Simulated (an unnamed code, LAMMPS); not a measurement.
# Hybrid functionals on glassy Na2MgSi3O8 (112 atoms), part 3 of 4

Aim: see how levels and forces of glassy Na2MgSi3O8 (112 atoms) change from semilocal to hybrid functionals, and at what cost.

unnamed code; Kohn-Sham DFT, PBE, PAW (set soft_2), plane waves.

The cell: 8 Mg, 16 Na, 64 O and 24 Si. The quench rate of 10 K/ps far exceeds what a furnace or splat quench reaches. The network of bonds at the start is that of the classical potential that made the cell. The Brillouin zone is sampled at Γ only, in a cell whose shortest periodic width is 11 Å.

So far. Step 5 (Functional r2SCAN (500 eV)): Forces differ from the reference by 136 meV/Å r.m.s., 10 % of their size; the pressure by -4.7 GPa and the gap by +0.53 eV. Step 6 (Functional LDA): Forces differ from the reference by 155 meV/Å r.m.s., 12 % of their size; the pressure by -7.1 GPa and the gap by -0.12 eV.

**7. Functional PBE0**

PBE0 mixes in a quarter of exact exchange at all ranges.

This step: Kohn-Sham DFT, PBE0, PAW (set soft_2), plane waves (unnamed code).

Contents of input.yaml:

```yaml
crystal:
  lattice:
    - [11.20281, 0.0, 0.0]
    - [0.0, 11.20281, 0.0]
    - [0.0, 0.0, 11.20281]
  atoms:
    [... the 112 atom lines of step 3 ...]
kpoints:
  mp_grid: { grid: [1, 1, 1] }
hamiltonian:
  xc: pbe0
scf:
  occupations: { method: fixed }
output:
  forces: true
  stress: true
  populations: true
  dos:
    method: { smearing: { sigma: 0.08 } }
    de: 0.1
    projected: { site_lists: { Mg: [Mg], Na: [Na], O: [O], Si: [Si] } }
  eigenvalues: true
```

Run with:

```console
> dft run input.yaml --threads 5 --pin off --max-ram 76800MiB --backend cuda --events-out ev --progress --plain --runs-dir out
```

Numbers of over 12 decimals in the logs are rounded to 6 here.

Output:

```text
[...]
GPU FFT provider: cuFFT
GPU libraries: cuBLAS 13.8.2, cuFFT 12.4.0, cuSOLVER 12.3.4
Crystal: 112 atoms, lattice volume = 1405.986 Å³
Basis set: ecut = 420 eV, 27609 PW (Γ), exchange–correlation on 150×150×150 points (8 copies of the dense FFT grid, shifted against one another)
Bands: 464, of which v1, the nominal top of the filled ones, is band 352 counted from 1 (351 counted from 0)
Symmetry: 1 space group operations
[...]
k-points: 1
[...]
GPU buffer pool allocated for 421875 grid points (all kernels)
[...]
SCF iter   1: F=—  HF=-90860.146810 eV  |F-HF|=—  |Δ(HF+E_count)|=         —  Δρ=2.41e-3  dr2=1.66e-1  ethr=1.77e-3  ⟨swp⟩=10.0  Hψ=2414  notcnv=0
[...]
SCF iter   4: F=—  HF=-90860.132580 eV  |F-HF|=—  |Δ(HF+E_count)|=   2.59e-3  Δρ=3.73e-4  dr2=1.38e-3  ethr=7.04e-7  ⟨swp⟩=4.0  Hψ=1212  notcnv=0
SCF iter   5: F=-90860.133015 eV  HF=-90860.132987 eV  |F-HF|=2.80e-5  |Δ(HF+E_count)|=   4.07e-4  Δρ=1.21e-4  dr2=1.25e-4  ethr=1.97e-7  ⟨swp⟩=4.0  Hψ=1221  notcnv=0
SCF 1 stopped early in 5 iterations: F = -90860.133015 eV  dr2 = 1.25e-4
[...]
GPU FFT provider: cuFFT
GPU libraries: cuBLAS 13.8.2, cuFFT 12.4.0, cuSOLVER 12.3.4
[...]
GPU buffer pool allocated for 421875 grid points (all kernels)
[...]
Exchange kernel: α = 0.2500, full range, Wigner–Seitz truncation, v(0) = 4301.2711 eV·Å³, q-mesh 1×1×1, nearest image of the exchange supercell L = 11.20 Å, pair-density grid 54×54×54, without the augmentation charges, whose exchange is taken in its separable form (sized by the pseudopotential files, [...]
Frozen-core exchange: fock
SCF iter   1: F=—  HF=-90883.704705 eV  |F-HF|=—  |Δ(HF+E_count)|=         —  Δρ=7.03e-3  dr2=5.71e-1  ethr=1.78e-7  ⟨swp⟩=11.0  Hψ=2851  notcnv=0
[...]
SCF iter   6: F=—  HF=-90883.743308 eV  |F-HF|=—  |Δ(HF+E_count)|=   4.44e-4  Δρ=1.89e-4  dr2=5.49e-4  ethr=1.17e-7  ⟨swp⟩=4.0  Hψ=1404  notcnv=0
SCF iter   7: F=-90883.743162 eV  HF=-90883.743176 eV  |F-HF|=1.38e-5  |Δ(HF+E_count)|=   1.32e-4  Δρ=3.89e-5  dr2=2.92e-5  ethr=6.53e-8  ⟨swp⟩=4.0  Hψ=1102  notcnv=0
SCF 2 stopped early in 7 iterations: F = -90883.743162 eV  dr2 = 2.92e-5
[...]
hybrid outer 1: dexx = +2.769e-1 eV, tail = 4.41e-4 eV
GPU FFT provider: cuFFT
GPU libraries: cuBLAS 13.8.2, cuFFT 12.4.0, cuSOLVER 12.3.4
GPU buffer pool allocated for 421875 grid points (all kernels)
[...]
Frozen-core exchange: fock
SCF iter   1: F=—  HF=-90883.740230 eV  |F-HF|=—  |Δ(HF+E_count)|=         —  Δρ=4.45e-5  dr2=1.64e-5  ethr=3.13e-7  ⟨swp⟩=7.0  Hψ=1122  notcnv=0
[...]
SCF iter   5: F=—  HF=-90883.740233 eV  |F-HF|=—  |Δ(HF+E_count)|=   4.63e-8  Δρ=1.88e-6  dr2=4.51e-8  ethr=2.63e-11  ⟨swp⟩=4.0  Hψ=1324  notcnv=0
SCF iter   6: F=-90883.740233 eV  HF=-90883.740233 eV  |F-HF|=9.46e-10  |Δ(HF+E_count)|=   1.28e-8  Δρ=4.14e-7  dr2=1.64e-9  ethr=1.75e-11 (applied; sched 5.83e-12)  ⟨swp⟩=3.0  Hψ=1036  notcnv=0
SCF 3 converged in 6 iterations: F = -90883.740233 eV  dr2 = 1.64e-9
[...]
GPU FFT provider: cuFFT
GPU libraries: cuBLAS 13.8.2, cuFFT 12.4.0, cuSOLVER 12.3.4
GPU buffer pool allocated for 421875 grid points (all kernels)
[...]
Frozen-core exchange: fock
SCF iter   1: F=—  HF=-90883.740234 eV  |F-HF|=—  |Δ(HF+E_count)|=         —  Δρ=1.39e-6  dr2=8.74e-9  ethr=6.05e-11  ⟨swp⟩=10.0  Hψ=1234  notcnv=0
[...]
SCF iter   2: F=-90883.740234 eV  HF=-90883.740234 eV  |F-HF|=1.75e-10  |Δ(HF+E_count)|=   1.98e-9  Δρ=3.75e-7  dr2=5.60e-10  ethr=1.73e-11 (applied; sched 1.22e-12)  ⟨swp⟩=2.0  Hψ=1021  notcnv=0
SCF 4 converged in 2 iterations: F = -90883.740234 eV  dr2 = 5.60e-10
[...]
Free energy (F): -90883.740234 eV
Frozen-core exchange: fock
[...]
Internal energy: -90883.740234 eV  (E = F + TS)
E sigma→0 (E₀):  -90883.740234 eV
Fermi energy:    3.745304 eV
[...]
Σ components = -90883.740234   (vs F -90883.740234, Δ=0.00e0)
--- Forces (eV/Å), atoms counted from 1 ---
  atom   1  Mg    -0.60369256    -0.01090630    -0.07632338
  atom   2  Mg     0.11964772     1.47238596     0.62905814
  atom   3  Mg    -0.14618507    -0.96123383     1.04506766
  atom   4  Mg    -0.40094432     0.36336933    -0.21134084
[...]
atom 112  Si     3.16083174     4.28638789     0.06475734
  max |Σ_I F_I| component: 3.89e-4 eV/Å
--- Stress (GPa, compression-positive) ---
       -0.822748       0.122916       0.466042
        0.122918       0.556179       1.968726
        0.466046       1.968722      -0.685319
  P = ⅓ Tr σ = -0.3173 GPa (-3.173 kbar)
--- Band table (eV) ---
[...]
--- Löwdin populations: 112 sites ---
  site symbol       q [e]
     0     Mg      8.3477
     1     Mg      8.3828
     2     Mg      8.3521
[...]
111     Si      2.3252
  spilling = 0.009995 (of n_electrons = 704.000000)
```

It took 42 s on 1 × NVIDIA H100 80GB HBM3 with 5 threads of AMD EPYC 7R13 (Zen 3), shared host; peak memory 4.3 GiB.

That memory is the host's; the program planned up to 5.1 GiB on the GPU.

Forces differ from the reference by 177 meV/Å r.m.s., 13 % of their size; the pressure by -4.6 GPa and the gap by +2.3 eV. It took 42 s and 20 cycles; the reference's time can't be set against it, since the two runs asked for unlike analyses.

**8. Functional PBEsol**

PBEsol restores the gradient expansion of exchange for slowly varying densities and usually gives shorter bonds in solids than PBE.

This step: Kohn-Sham DFT, PBEsol, PAW (set soft_2), plane waves (unnamed code).

Changes to input.yaml since step 7:

```diff
@@ -10,3 +10,3 @@
 hamiltonian:
-  xc: pbe0
+  xc: pbesol
 scf:
```

Output:

```text
[...]
GPU FFT provider: cuFFT
GPU libraries: cuBLAS 13.8.2, cuFFT 12.4.0, cuSOLVER 12.3.4
Crystal: 112 atoms, lattice volume = 1405.986 Å³
Basis set: ecut = 420 eV, 27609 PW (Γ), exchange–correlation on 150×150×150 points (8 copies of the dense FFT grid, shifted against one another)
Bands: 464, of which v1, the nominal top of the filled ones, is band 352 counted from 1 (351 counted from 0)
Symmetry: 1 space group operations
[...]
k-points: 1
[...]
GPU buffer pool allocated for 421875 grid points (all kernels)
[...]
SCF iter   1: F=—  HF=-89833.913592 eV  |F-HF|=—  |Δ(HF+E_count)|=         —  Δρ=1.17e-2  dr2=1.58e0  ethr=1.77e-3  ⟨swp⟩=4.0  Hψ=1782  notcnv=0  defer=110
[...]
SCF iter   9: F=—  HF=-89833.456704 eV  |F-HF|=—  |Δ(HF+E_count)|=   9.38e-7  Δρ=5.55e-6  dr2=4.08e-7  ethr=2.57e-10  ⟨swp⟩=2.0  Hψ=658  notcnv=0  defer=108
SCF iter  10: F=-89833.456704 eV  HF=-89833.456704 eV  |F-HF|=1.18e-8  |Δ(HF+E_count)|=   1.84e-7  Δρ=1.50e-6  dr2=3.31e-8  ethr=1.42e-11  ⟨swp⟩=16.0  Hψ=2936  notcnv=0
SCF 1 converged in 10 iterations: F = -89833.456704 eV  dr2 = 3.31e-8
[...]
SCF converged after 10 iterations
Free energy (F): -89833.456704 eV
[...]
Internal energy: -89833.456704 eV  (E = F + TS)
E sigma→0 (E₀):  -89833.456704 eV
Fermi energy:    5.172456 eV
[...]
Σ components = -89833.456704   (vs F -89833.456704, Δ=0.00e0)
--- Forces (eV/Å), atoms counted from 1 ---
  atom   1  Mg    -0.48619869     0.00771871    -0.08471128
  atom   2  Mg     0.14775399     1.41068443     0.59919013
  atom   3  Mg    -0.26049713    -0.92384362     1.05712652
  atom   4  Mg    -0.38272670     0.48385182    -0.18769142
[...]
atom 112  Si     2.94744278     4.28645101     0.13403406
  max |Σ_I F_I| component: 4.80e-5 eV/Å
--- Stress (GPa, compression-positive) ---
        1.068261       0.106613       0.385814
        0.106613       2.400732       1.878345
        0.385815       1.878344       1.078854
  P = ⅓ Tr σ = 1.5159 GPa (15.159 kbar)
--- Band table (eV) ---
[...]
--- Löwdin populations: 112 sites ---
  site symbol       q [e]
     0     Mg      8.3802
     1     Mg      8.4210
     2     Mg      8.3863
[...]
111     Si      2.4172
  spilling = 0.010144 (of n_electrons = 704.000000)
```

Wall time 3.3 s (1 × NVIDIA H100 80GB HBM3 with 5 threads); peak memory 1.1 GiB; 4.7 s of CPU time.

That memory is the host's; the program planned up to 4.5 GiB on the GPU.

Forces differ from the reference by 53 meV/Å r.m.s., 4.0 % of their size; the pressure by -2.8 GPa and the gap by -0.045 eV.

**9. Functional B3LYP**

B3LYP mixes in a fifth of exact exchange at all ranges, with LYP correlation.

This step: Kohn-Sham DFT, B3LYP, PAW (set soft_2), plane waves (unnamed code).

Changes to input.yaml since step 8:

```diff
@@ -10,3 +10,3 @@
 hamiltonian:
-  xc: pbesol
+  xc: b3lyp
 scf:
```

Output:

```text
[...]
GPU FFT provider: cuFFT
GPU libraries: cuBLAS 13.8.2, cuFFT 12.4.0, cuSOLVER 12.3.4
Crystal: 112 atoms, lattice volume = 1405.986 Å³
Basis set: ecut = 420 eV, 27609 PW (Γ), exchange–correlation on 150×150×150 points (8 copies of the dense FFT grid, shifted against one another)
Bands: 464, of which v1, the nominal top of the filled ones, is band 352 counted from 1 (351 counted from 0)
Symmetry: 1 space group operations
[...]
k-points: 1
[...]
GPU buffer pool allocated for 421875 grid points (all kernels)
[...]
SCF iter   1: F=—  HF=-91145.288483 eV  |F-HF|=—  |Δ(HF+E_count)|=         —  Δρ=1.36e-2  dr2=1.78e0  ethr=1.77e-3  ⟨swp⟩=10.0  Hψ=2361  notcnv=0
[...]
SCF iter   4: F=—  HF=-91144.773753 eV  |F-HF|=—  |Δ(HF+E_count)|=   4.98e-5  Δρ=7.80e-4  dr2=4.62e-3  ethr=2.03e-6  ⟨swp⟩=4.0  Hψ=1173  notcnv=0
SCF iter   5: F=-91144.773868 eV  HF=-91144.774064 eV  |F-HF|=1.96e-4  |Δ(HF+E_count)|=   3.11e-4  Δρ=1.92e-4  dr2=3.85e-4  ethr=6.56e-7  ⟨swp⟩=4.0  Hψ=1210  notcnv=0
SCF 1 stopped early in 5 iterations: F = -91144.773868 eV  dr2 = 3.85e-4
[...]
GPU FFT provider: cuFFT
GPU libraries: cuBLAS 13.8.2, cuFFT 12.4.0, cuSOLVER 12.3.4
[...]
GPU buffer pool allocated for 421875 grid points (all kernels)
[...]
Frozen-core exchange: fock
SCF iter   1: F=—  HF=-91189.406726 eV  |F-HF|=—  |Δ(HF+E_count)|=         —  Δρ=5.74e-3  dr2=4.02e-1  ethr=5.47e-7  ⟨swp⟩=10.0  Hψ=2571  notcnv=0
[...]
SCF iter   6: F=—  HF=-91189.380530 eV  |F-HF|=—  |Δ(HF+E_count)|=   1.29e-3  Δρ=1.49e-4  dr2=2.61e-4  ethr=1.41e-8  ⟨swp⟩=6.0  Hψ=1568  notcnv=0
SCF iter   7: F=-91189.380452 eV  HF=-91189.380462 eV  |F-HF|=9.57e-6  |Δ(HF+E_count)|=   6.79e-5  Δρ=3.40e-5  dr2=1.51e-5  ethr=1.41e-8  ⟨swp⟩=4.0  Hψ=1396  notcnv=0
SCF 2 stopped early in 7 iterations: F = -91189.380452 eV  dr2 = 1.51e-5
[...]
hybrid outer 1: dexx = +1.378e-1 eV, tail = 1.81e-4 eV
GPU FFT provider: cuFFT
GPU libraries: cuBLAS 13.8.2, cuFFT 12.4.0, cuSOLVER 12.3.4
GPU buffer pool allocated for 421875 grid points (all kernels)
[...]
Frozen-core exchange: fock
SCF iter   1: F=—  HF=-91189.379107 eV  |F-HF|=—  |Δ(HF+E_count)|=         —  Δρ=2.66e-5  dr2=5.57e-6  ethr=1.29e-7  ⟨swp⟩=7.0  Hψ=1120  notcnv=0
[...]
SCF iter   5: F=-91189.379107 eV  HF=-91189.379107 eV  |F-HF|=1.28e-9  |Δ(HF+E_count)|=   3.55e-9  Δρ=6.06e-7  dr2=5.73e-9  ethr=1.70e-11 (applied; sched 2.22e-12)  ⟨swp⟩=2.0  Hψ=1021  notcnv=0
SCF 3 converged in 5 iterations: F = -91189.379107 eV  dr2 = 5.73e-9
[...]
Free energy (F): -91189.379108 eV
Frozen-core exchange: fock
[...]
Internal energy: -91189.379108 eV  (E = F + TS)
E sigma→0 (E₀):  -91189.379108 eV
Fermi energy:    4.129327 eV
[...]
Σ components = -91189.379108   (vs F -91189.379108, Δ=0.00e0)
--- Forces (eV/Å), atoms counted from 1 ---
  atom   1  Mg    -0.63557217    -0.00652311    -0.10493317
  atom   2  Mg     0.07845909     1.43267623     0.63041351
  atom   3  Mg    -0.13895038    -0.97881671     1.02485379
  atom   4  Mg    -0.43055993     0.31350567    -0.26958190
[...]
atom 112  Si     3.16540961     4.20937494     0.02719406
  max |Σ_I F_I| component: 3.01e-4 eV/Å
--- Stress (GPa, compression-positive) ---
        0.669501       0.123895       0.470595
        0.123893       2.124130       1.974030
        0.470589       1.974036       0.860572
  P = ⅓ Tr σ = 1.2181 GPa (12.181 kbar)
--- Band table (eV) ---
[...]
--- Löwdin populations: 112 sites ---
  site symbol       q [e]
     0     Mg      8.3522
     1     Mg      8.3844
     2     Mg      8.3577
[...]
111     Si      2.3122
  spilling = 0.009799 (of n_electrons = 704.000000)
```

Wall time 42 s (1 × NVIDIA H100 80GB HBM3 with 5 threads); peak memory 4.3 GiB.

That memory is the host's; the program planned up to 5.1 GiB on the GPU.

Forces differ from the reference by 158 meV/Å r.m.s., 12 % of their size; the pressure by -3.1 GPa and the gap by +1.9 eV. It took 42 s and 17 cycles; the reference's time can't be set against it, since the two runs asked for unlike analyses.

**10. Cost against change**

Each row is set against the plane-wave reference (Kohn-Sham DFT, PBE, PAW (set soft_2), plane waves; r.m.s. force component 1.34 eV/Å). Times are for 1 × NVIDIA H100 80GB HBM3 with 5 threads of AMD EPYC 7R13 (Zen 3), shared host. The reference's time includes grids, which some other runs skip.

```
                       run  Δ force, r.m.s. (meV/Å)  share of r.m.s. force (%)  Δ pressure (GPa)  Δ gap (eV)  cycles   time  host memory (GiB)  planned on the GPU (GiB)
                 reference                        -                          -                 -           -      10  4.2 s                1.2                       4.5
          functional HSE06                      174                       12.9             -4.52        1.54      17   42 s                4.3                       5.1
functional r2SCAN (500 eV)                      136                       10.1             -4.67       0.526       9  4.2 s                1.5                       5.3
            functional LDA                      155                       11.6             -7.11      -0.124      10  3.1 s                1.1                       4.6
           functional PBE0                      177                       13.2             -4.61        2.30      20   42 s                4.3                       5.1
         functional PBEsol                     53.2                       3.96             -2.78     -0.0449      10  3.3 s                1.1                       4.5
          functional B3LYP                      158                       11.7             -3.08        1.89      17   42 s                4.3                       5.1
```

[end of part 3 of 4]

[Logs are printed without paths, hosts, clocks, repeated set-up lines and the standing remarks that a program may print on its own settings, such as how far it seeks lower states.]

[Hosts, paths, dates, database ids (printed as entryN), source tags and the programs' standing remarks are cut or masked in the printed files.]
